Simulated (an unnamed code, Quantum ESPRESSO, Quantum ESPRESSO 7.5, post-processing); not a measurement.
## Thickness dependence of 1T-GeS2

Wanted: polarisability and band edges of 1T-GeS2, layer by layer.

Method: plane-wave DFT, RPBE, GBRV ultrasoft pseudopotentials made under PBE (geometry by the unnamed code with PAW datasets; geometry under PBE and PBE-D3(BJ)), in Quantum ESPRESSO 7.5.

Report form: the programs' logs are mostly left out.

**1. Starting point**

The cell holds 3 atoms: 2 S and 1 Ge. Its edges and angles: a = 3.450 Å, b = 3.450 Å, c = 18.789 Å, α = 90.0°, β = 90.0°, γ = 120.0°. It derives from GeS2. Vacuum lies along c.

This sheet is a model structure: its symmetry is held, and its stability is not tested here.

**2. Relaxation with the unnamed code, 1 layer**

A relaxation in the unnamed code fixes the structure of this slab for the runs on it.

Contents of input.yaml:

```yaml
crystal:
  lattice:
    - [3.45, 0.0, 0.0]
    - [-1.725, 2.9877876431, 0.0]
    - [0.0, 0.0, 18.788854382]
  atoms:
    - { symbol: S, position: [0.6666666667, 0.3333333333, 0.4523958634] }
    - { symbol: Ge, position: [0.0, 0.0, 0.5] }
    - { symbol: S, position: [0.3333333333, 0.6666666667, 0.5476041366] }
kpoints:
  mp_grid: { grid: [12, 12, 1] }
hamiltonian:
  xc: pbe
scf:
  occupations: { method: fermi_dirac, width: 0.05 }
  convergence: { dr2_threshold: 1.0e-08 }
efield:
  axis: 3
  dipole_correction: true
  ramp_position: 0.97
  ramp_width: 0.04
relax:
  f_tol: 0.01
  cell: { fix: [c, alpha, beta] }
output:
  write_potential: true
  write_density: true
  volumetric_format: npy
```

Started as:

```bash
$ dft run input.yaml --threads 4 --pin off --max-ram 8192MiB --backend cpu --events-out ev --progress --plain --runs-dir out
```

Elapsed: 9.2 s, on 4 threads of Arm Neoverse V2, shared host; peak memory 0.45 GiB; 34 s of CPU time.

Relaxation path:

| step | energy less that of the first step (eV) | largest force component (eV/Å) | pressure (GPa) | volume (Å³) |
| --- | --- | --- | --- | --- |
| 1 | 0.0000 | 6.3259 | 11.88 | 193.67 |
| 2 | -2.2237 | 3.5674 | 4.99 | 199.32 |
| 3 | -3.1575 | 1.3043 | 1.30 | 197.38 |
| 4 | -3.2495 | 0.5642 | 0.08 | 186.08 |
| 5 | -3.2976 | 0.1068 | 0.22 | 192.32 |
| 6 | -3.2986 | 0.0197 | -0.06 | 193.53 |
| 7 | -3.2987 | 0.0006 | 0.00 | 193.15 |
| 8* | -3.2987 | 0.0006 | 0.00 | 193.15 |

Relaxation steps marked * repeat the geometry before them on a plane-wave basis chosen anew for their cell, so energy and pressure can jump there.

```
cell as run  before  after  change
      a (Å)   3.450  3.445  -0.1 %
      b (Å)   3.450  3.445  -0.1 %
```

The atoms that moved most (Å, along periodic axes as changes of fractional coordinates times the final cell, across vacuum about the mean position):

```csv
atom,dx,dy,dz,length
S1,0.000,0.000,-0.502,0.502
S3,0.000,0.000,0.502,0.502
```

The relaxed structure:

```cif
data_structure
_symmetry_space_group_name_H-M 'P 1'
_symmetry_Int_Tables_number 1
_cell_length_a 3.4454
_cell_length_b 3.4454
_cell_length_c 18.7889
_cell_angle_alpha 90.000
_cell_angle_beta 90.000
_cell_angle_gamma 120.000
_cell_volume 193.15
loop_
_atom_site_label
_atom_site_type_symbol
_atom_site_fract_x
_atom_site_fract_y
_atom_site_fract_z
_atom_site_occupancy
S1 S 0.66667 0.33333 0.42568 1
Ge2 Ge 0.00000 0.00000 0.50000 1
S3 S 0.33333 0.66667 0.57432 1
```

This step gave:

| Item | Value |
| --- | --- |
| free energy | -6099.7096 eV |
| Fermi energy | -2.109 eV |
| gap by band count | 0.7418 eV |
| symmetry operations | 6 |
| dipole along the normal | -3.92e-5 e·Å |
| vacuum level at the upper face over a Fermi level inside the gap | 6.073 eV |
| vacuum level at the lower face over a Fermi level inside the gap | 6.072 eV |

**3. Self-consistent run, 1 layer: no field**

The zero-field run is the reference. tefield and dipfield are on already, so that all runs share k-points and boundary.

Level of this step: plane-wave DFT, RPBE, GBRV ultrasoft pseudopotentials made under PBE (Quantum ESPRESSO 7.5). input_dft overrides the functional of the files.

Contents of n1.f0.in:

```
&control
  prefix = 'n1.f0'
  outdir = './out'
  pseudo_dir = './pseudo'
  calculation = 'scf'
  tprnfor = .true.
  tefield = .true.
  dipfield = .true.
/
&system
  ibrav = 0
  nat = 3
  ntyp = 2
  ecutwfc = 40
  ecutrho = 200
  input_dft = 'rpbe'
  occupations = 'smearing'
  smearing = 'fd'
  degauss = 0.004
  edir = 3
  emaxpos = 0.97
  eopreg = 0.04
  eamp = 0.0
  nbnd = 17
/
&electrons
  conv_thr = 1e-09
  mixing_beta = 0.4
  electron_maxstep = 120
  mixing_mode = 'plain'
/
ATOMIC_SPECIES
  S   32.0600  s_pbe_v1.4.uspp.F.UPF
  Ge  72.6300  ge_pbe_v1.4.uspp.F.UPF
CELL_PARAMETERS angstrom
  3.44538027931212 -0.00000000000000 0.00000000000000
  -1.72269013965606 2.98378684758222 -0.00000000000000
  0.00000000000000 0.00000000000000 18.78885438200000
ATOMIC_POSITIONS crystal
  S   0.666666666667 0.333333333333 0.425678249977
  Ge  0.000000000000 0.000000000000 0.500000267507
  S   0.333333333333 0.666666666667 0.574321482516
K_POINTS automatic
  12 12 1 0 0 0
```

Started as:

```bash
$ OMP_NUM_THREADS=1 mpirun -n 4 pw.x -nk 4 -in n1.f0.in > n1.f0.out
```

This step gave:

* free energy: -3565.5905 eV
* Fermi energy: -2.015 eV
* dipole along the normal: 0 e·Å
* valence top, on the run's zero: -2.465 eV
* conduction bottom, on the run's zero: -1.626 eV
* gap by band count: 0.8391 eV

The run needed 11 iterations to bring the estimated error under 1e-09 Ry; the largest force on any atom, held or free, is 0.10 eV/Å.

**4. Potential by pp.x, 1 layer**

The vacuum level is read from the electrostatic potential (plot_num = 11), averaged over planes.

Contents of n1.f0.pot.in:

```
&inputpp
  prefix = 'n1.f0'
  outdir = './out'
  filplot = 'n1.f0.pot.dat'
  plot_num = 11
/
```

Started as:

```bash
$ OMP_NUM_THREADS=1 mpirun -n 4 pp.x -in n1.f0.pot.in > n1.f0.pot.out
```

Read from the output:

| Property | Result |
| --- | --- |
| slope of the potential above | 2.60e-5 eV/Å |
| upper vacuum line continued to the top atoms, over the valence top | 6.415 eV |
| slope of the potential below | -1.62e-5 eV/Å |
| lower vacuum line continued to the bottom atoms, over the valence top | 6.415 eV |
| vacuum level at the upper face over the valence top of the mesh | 6.415 eV |
| vacuum level at the lower face over the valence top of the mesh | 6.415 eV |

Electrostatic potential energy of an electron, with the sawtooth; zero at the highest filled level of the SCF mesh. Potential energy, planar mean against z:

z (Å), potential energy, planar mean (eV) and a bar from the least value:
```
      0.0        6.4 ##############################
      0.5        6.4 ##############################
      1.0        6.4 ##############################
      1.5        6.4 ##############################
      2.0        6.4 ##############################
      2.5        6.4 ##############################
      3.0        6.4 ##############################
      3.5        6.4 ##############################
      4.0        6.4 ##############################
      4.5        6.4 ##############################
      5.0        6.4 ##############################
      5.5        6.4 ##############################
      6.0        6.3 ##############################
      6.5        6.0 #############################
      7.0        4.4 ##########################
      7.5       -2.4 ##############
      8.0      -10.4 
      8.5       -6.1 ########
      9.0       -7.0 ######
      9.5       -8.1 ####
     10.0       -5.5 #########
     10.5       -8.7 ###
     11.0       -8.4 ####
     11.5        1.6 #####################
     12.0        5.4 ############################
     12.5        6.2 ##############################
     13.0        6.4 ##############################
     13.5        6.4 ##############################
     14.0        6.4 ##############################
     14.5        6.4 ##############################
     15.0        6.4 ##############################
     15.5        6.4 ##############################
     16.0        6.4 ##############################
     16.5        6.4 ##############################
     17.0        6.4 ##############################
     17.5        6.4 ##############################
     18.0        6.4 ##############################
     18.5        6.4 ##############################
```

**5. SCF with pw.x, 1 layer: field 0.1 V/Å**

eamp is the field in Hartree atomic units (1 a.u. = 51.42 V/Å). With dipfield on, it is the field in the vacuum beside an isolated sheet. The run starts from the density of the one before.

n1.f1.in, as its differences from the input of step 3:

```diff
@@ -1,3 +1,3 @@
 &control
-  prefix = 'n1.f0'
+  prefix = 'n1.f1'
   outdir = './out'
@@ -22,3 +22,3 @@
   eopreg = 0.04
-  eamp = 0.0
+  eamp = 0.00194469
   nbnd = 17
@@ -30,2 +30,3 @@
   mixing_mode = 'plain'
+  startingpot = 'file'
 /
```

Started as:

```bash
$ cp -r out/n1.f0.save out/n1.f1.save
$ OMP_NUM_THREADS=1 mpirun -n 4 pw.x -nk 4 -in n1.f1.in > n1.f1.out
```

Read from the output:

```
free energy                          : -3565.5918 eV
Fermi energy                         : -2.001 eV
dipole along the normal              : 0.02675 e·Å
valence top, on the run's zero       : -2.451 eV
conduction bottom, on the run's zero : -1.612 eV
```

**6. Electrostatic potential, 1 layer**

Contents of n1.f1.pot.in:

```
&inputpp
  prefix = 'n1.f1'
  outdir = './out'
  filplot = 'n1.f1.pot.dat'
  plot_num = 11
/
```

Started as:

```bash
$ OMP_NUM_THREADS=1 mpirun -n 4 pp.x -in n1.f1.pot.in > n1.f1.pot.out
```

Numbers from this step:

- slope of the potential above: 0.1000 eV/Å
- upper vacuum line continued to the top atoms, over the valence top: 6.320 eV
- slope of the potential below: 0.09998 eV/Å
- lower vacuum line continued to the bottom atoms, over the valence top: 6.512 eV

The slope in the vacuum is 0.100 eV/Å for an applied 0.10 V/Å, as it should be.

**7. Bands along a path, 1 layer: no field**

A bands run reads the converged density and follows the path given under K_POINTS.

n1.f0.bands.in, as its differences from the input of step 5:

```diff
@@ -1,7 +1,6 @@
 &control
-  prefix = 'n1.f1'
+  prefix = 'n1.f0.bands'
   outdir = './out'
   pseudo_dir = './pseudo'
-  calculation = 'scf'
-  tprnfor = .true.
+  calculation = 'bands'
   tefield = .true.
@@ -22,3 +21,3 @@
   eopreg = 0.04
-  eamp = 0.00194469
+  eamp = 0.0
   nbnd = 17
@@ -26,7 +25,6 @@
 &electrons
-  conv_thr = 1e-09
+  conv_thr = 1e-07
   mixing_beta = 0.4
   electron_maxstep = 120
-  mixing_mode = 'plain'
-  startingpot = 'file'
+  mixing_mode = 'local-TF'
 /
@@ -43,3 +41,7 @@
   S   0.333333333333 0.666666666667 0.574321482516
-K_POINTS automatic
-  12 12 1 0 0 0
+K_POINTS crystal_b
+4
+  0.0000000000 0.0000000000 0.0000000000 12
+  0.5000000000 0.0000000000 0.0000000000 12
+  0.3333333333 0.3333333333 0.0000000000 12
+  0.0000000000 0.0000000000 0.0000000000 1
```

Started as:

```bash
$ cp -r out/n1.f0.save out/n1.f0.bands.save
$ cp out/n1.f0.xml out/n1.f0.bands.xml
$ OMP_NUM_THREADS=1 mpirun -n 4 pw.x -nk 4 -in n1.f0.bands.in > n1.f0.bands.out
```

This step gave:

| Property | Result |
| --- | --- |
| dipole along the normal | 0 e·Å |
| valence top, on the run's zero | -2.461 eV |
| conduction bottom, on the run's zero | -1.626 eV |
| gap by band count | 0.8345 eV |

Band numbers count within the set of bands kept for display. The electronic bands at the labelled points (eV, zero at the highest filled level of the SCF mesh; v1 is the highest filled band, c1 the lowest empty one):

```csv
point,v4,v3,v2,v1,c1,c2,c3,c4
Γ,-0.53,-0.53,-0.19,-0.19,2.33,4.12,4.94,4.94
halfway,-2.15,-1.94,-0.85,-0.11,2.13,5.13,6.07,6.13
M,-2.69,-2.45,-0.80,-0.41,0.84,4.92,6.09,6.21
halfway,-3.72,-2.81,-1.00,-0.73,1.85,5.96,6.30,6.35
K,-4.25,-3.88,-0.91,-0.91,2.20,6.21,6.21,7.31
halfway,-3.31,-1.61,-1.09,-0.49,2.58,5.34,6.22,6.29
Γ,-0.53,-0.53,-0.19,-0.19,2.33,4.12,4.94,4.94
```

Along this path the valence top lies between Γ and M and the conduction bottom at M.

**8. Polarisability from the dipole between 0 and 0.1 V/A, 1 layer**

This step gave:

* change of slope in the vacuum: 0.10000 eV/Å
* polarisability a cell: 3.852 Å³
* sheet polarisability 4πα/A: 4.709 Å

Table of change of the potential energy, second field less first by z:

```csv
z (Å),"change of the potential energy, second field less first (eV)"
0,-0.352
1,-0.604
2,-0.504
3,-0.404
4,-0.304
5,-0.204
6,-0.108
7,-0.0323
8,-0.00755
9,-0.00461
10,0.00568
11,0.00949
12,0.0444
13,0.128
14,0.226
15,0.326
16,0.426
17,0.526
18,0.626
```

**9. Geometry from the unnamed code, 2 layers**

Level of this step: plane-wave DFT, PBE-D3(BJ), unnamed-code PAW (unnamed code).

System of this step: 1T-GeS2, 2 layers, AA stacking. The cell holds 6 atoms: 4 S and 2 Ge. Cell: a = 3.450 Å, b = 3.450 Å, c = 23.878 Å, α = 90.0°, β = 90.0°, γ = 120.0°. It derives from GeS2. Vacuum lies along c.

input.yaml, the sections that differ from step 2:

```yaml
crystal:
  lattice:
    - [3.45, 0.0, 0.0]
    - [-1.725, 2.9877876431, 0.0]
    - [0.0, 0.0, 23.877708764]
  atoms:
    - { symbol: S, position: [0.6666666667, 0.3333333333, 0.3559805542] }
    - { symbol: Ge, position: [0.0, 0.0, 0.3934392233] }
    - { symbol: S, position: [0.3333333333, 0.6666666667, 0.4308978924] }
    - { symbol: S, position: [0.6666666667, 0.3333333333, 0.5691021076] }
    - { symbol: Ge, position: [0.0, 0.0, 0.6065607767] }
    - { symbol: S, position: [0.3333333333, 0.6666666667, 0.6440194458] }
hamiltonian:
  xc: pbe
  dispersion: d3bj
# kpoints, scf, efield, relax, output: as in step 2
```

Started as:

```bash
$ dft run input.yaml --threads 4 --pin off --max-ram 8192MiB --backend cpu --events-out ev --progress --plain --runs-dir out
```

It took 24 s on 4 threads; peak memory 0.56 GiB.

Relaxation path:

| step | energy less that of the first step (eV) | largest force component (eV/Å) | pressure (GPa) | volume (Å³) |
| --- | --- | --- | --- | --- |
| 1 | 0.0000 | 6.2569 | 17.80 | 246.13 |
| 2 | -4.3571 | 3.4151 | 6.80 | 255.21 |
| 3 | -6.0841 | 1.3236 | 1.93 | 250.87 |
| 4 | -6.3601 | 0.3840 | 0.24 | 241.56 |
| 5 | -6.4370 | 0.0738 | -0.12 | 242.48 |
| 6 | -6.4422 | 0.0566 | -0.12 | 241.75 |
| 7 | -6.4434 | 0.0049 | 0.01 | 241.15 |
| 8* | -6.4432 | 0.0049 | 0.00 | 241.15 |

Relaxation steps marked * repeat the geometry before them on a plane-wave basis chosen anew for their cell, so energy and pressure can jump there.

| cell as run | before | after | change |
| --- | --- | --- | --- |
| a (Å) | 3.450 | 3.415 | -1.0 % |
| b (Å) | 3.450 | 3.415 | -1.0 % |

The atoms that moved most (Å, along periodic axes as changes of fractional coordinates times the final cell, across vacuum about the mean position):

```csv
atom,dx,dy,dz,length
S6,0.000,0.000,0.829,0.829
S1,0.000,0.000,-0.829,0.829
Ge2,0.000,0.000,-0.326,0.326
Ge5,0.000,0.000,0.326,0.326
S3,0.000,0.000,0.174,0.174
S4,0.000,0.000,-0.174,0.174
```

Final coordinates:

```xyz
6
Lattice="3.4149 0.0000 0.0000 -1.7075 2.9574 0.0000 0.0000 0.0000 23.8777" Properties=species:S:1:pos:R:3
S     1.7075    0.9858    7.6707
Ge    0.0000    0.0000    9.0680
S     0.0000    1.9716   10.4631
S     1.7075    0.9858   13.4146
Ge    0.0000    0.0000   14.8098
S     0.0000    1.9716   16.2070
```

Read from the output:

* free energy: -12201.0182 eV
* Fermi energy: 0.3268 eV
* gap by band count: 0.6687 eV
* dipole along the normal: 2.67e-6 e·Å
* vacuum level at the upper face over a Fermi level inside the gap: 6.010 eV
* vacuum level at the lower face over a Fermi level inside the gap: 6.010 eV

**10. SCF with pw.x, 2 layers: no field**

Level of this step: plane-wave DFT, RPBE, GBRV ultrasoft pseudopotentials made under PBE (Quantum ESPRESSO 7.5). input_dft overrides the functional of the files.

Contents of n2.f0.in:

```
&control
  prefix = 'n2.f0'
  outdir = './out'
  pseudo_dir = './pseudo'
  calculation = 'scf'
  tprnfor = .true.
  tefield = .true.
  dipfield = .true.
/
&system
  ibrav = 0
  nat = 6
  ntyp = 2
  ecutwfc = 40
  ecutrho = 200
  input_dft = 'rpbe'
  occupations = 'smearing'
  smearing = 'fd'
  degauss = 0.004
  edir = 3
  emaxpos = 0.97
  eopreg = 0.04
  eamp = 0.0
  nbnd = 30
/
&electrons
  conv_thr = 1e-09
  mixing_beta = 0.4
  electron_maxstep = 120
  mixing_mode = 'plain'
/
ATOMIC_SPECIES
  S   32.0600  s_pbe_v1.4.uspp.F.UPF
  Ge  72.6300  ge_pbe_v1.4.uspp.F.UPF
CELL_PARAMETERS angstrom
  3.41493608189011 -0.00000000000000 -0.00000000000000
  -1.70746804094505 2.95742139921693 -0.00000000000000
  -0.00000000000000 -0.00000000000000 23.87770876400000
ATOMIC_POSITIONS crystal
  S   0.666666666667 0.333333333333 0.321248595456
  Ge  -0.000000000000 0.000000000000 0.379766379382
  S   0.333333333333 0.666666666667 0.438194697908
  S   0.666666666667 0.333333333333 0.561805330931
  Ge  0.000000000000 -0.000000000000 0.620233530684
  S   0.333333333333 0.666666666667 0.678751465640
K_POINTS automatic
  12 12 1 0 0 0
```

Started as:

```bash
$ OMP_NUM_THREADS=1 mpirun -n 4 pw.x -nk 4 -in n2.f0.in > n2.f0.out
```

Numbers from this step:

| Quantity | Value |
| --- | --- |
| free energy | -7130.9872 eV |
| Fermi energy | 0.4158 eV |
| dipole along the normal | 2.08e-5 e·Å |
| valence top, on the run's zero | -0.002521 eV |
| conduction bottom, on the run's zero | 0.7673 eV |
| gap by band count | 0.7699 eV |

**11. Electrostatic potential, 2 layers**

Contents of n2.f0.pot.in:

```
&inputpp
  prefix = 'n2.f0'
  outdir = './out'
  filplot = 'n2.f0.pot.dat'
  plot_num = 11
/
```

Started as:

```bash
$ OMP_NUM_THREADS=1 mpirun -n 4 pp.x -in n2.f0.pot.in > n2.f0.pot.out
```

Read from the output:

| Property | Result |
| --- | --- |
| slope of the potential above | 2.99e-5 eV/Å |
| upper vacuum line continued to the top atoms, over the valence top | 6.322 eV |
| slope of the potential below | -2.18e-5 eV/Å |
| lower vacuum line continued to the bottom atoms, over the valence top | 6.322 eV |
| vacuum level at the upper face over the valence top of the mesh | 6.322 eV |
| vacuum level at the lower face over the valence top of the mesh | 6.322 eV |

**12. SCF with pw.x, 2 layers: field 0.1 V/Å**

n2.f1.in, as its differences from the input of step 10:

```diff
@@ -1,3 +1,3 @@
 &control
-  prefix = 'n2.f0'
+  prefix = 'n2.f1'
   outdir = './out'
@@ -22,3 +22,3 @@
   eopreg = 0.04
-  eamp = 0.0
+  eamp = 0.00194469
   nbnd = 30
@@ -30,2 +30,3 @@
   mixing_mode = 'plain'
+  startingpot = 'file'
 /
```

Started as:

```bash
$ cp -r out/n2.f0.save out/n2.f1.save
$ OMP_NUM_THREADS=1 mpirun -n 4 pw.x -nk 4 -in n2.f1.in > n2.f1.out
```

Read from the output:

| Item | Value |
| --- | --- |
| free energy | -7130.9899 eV |
| Fermi energy | 0.4315 eV |
| dipole along the normal | 0.05396 e·Å |
| valence top, on the run's zero | 0.02646 eV |
| conduction bottom, on the run's zero | 0.7724 eV |
| gap by band count | 0.7459 eV |

**13. Potential by pp.x, 2 layers**

Contents of n2.f1.pot.in:

```
&inputpp
  prefix = 'n2.f1'
  outdir = './out'
  filplot = 'n2.f1.pot.dat'
  plot_num = 11
/
```

Started as:

```bash
$ OMP_NUM_THREADS=1 mpirun -n 4 pp.x -in n2.f1.pot.in > n2.f1.pot.out
```

Read from the output:

| Quantity | Value |
| --- | --- |
| slope of the potential above | 0.1000 eV/Å |
| upper vacuum line continued to the top atoms, over the valence top | 6.251 eV |
| slope of the potential below | 0.09997 eV/Å |
| lower vacuum line continued to the bottom atoms, over the valence top | 6.364 eV |

The slope in the vacuum is 0.100 eV/Å for an applied 0.10 V/Å, as it should be.

(Continued in part 2 of 2.)

[Logs are printed without paths, hosts, clocks, repeated set-up lines and the standing remarks that a program may print on its own settings, such as how far it seeks lower states.]

[Hosts, paths, dates, database ids (printed as entryN), source tags and the programs' standing remarks are cut or masked in the printed files.]

[Maps of the electrostatic potential energy from the unnamed code leave out the sawtooth potential of an applied field or a dipole correction, so their vacuum need not be flat; planar profiles and work functions include it.]
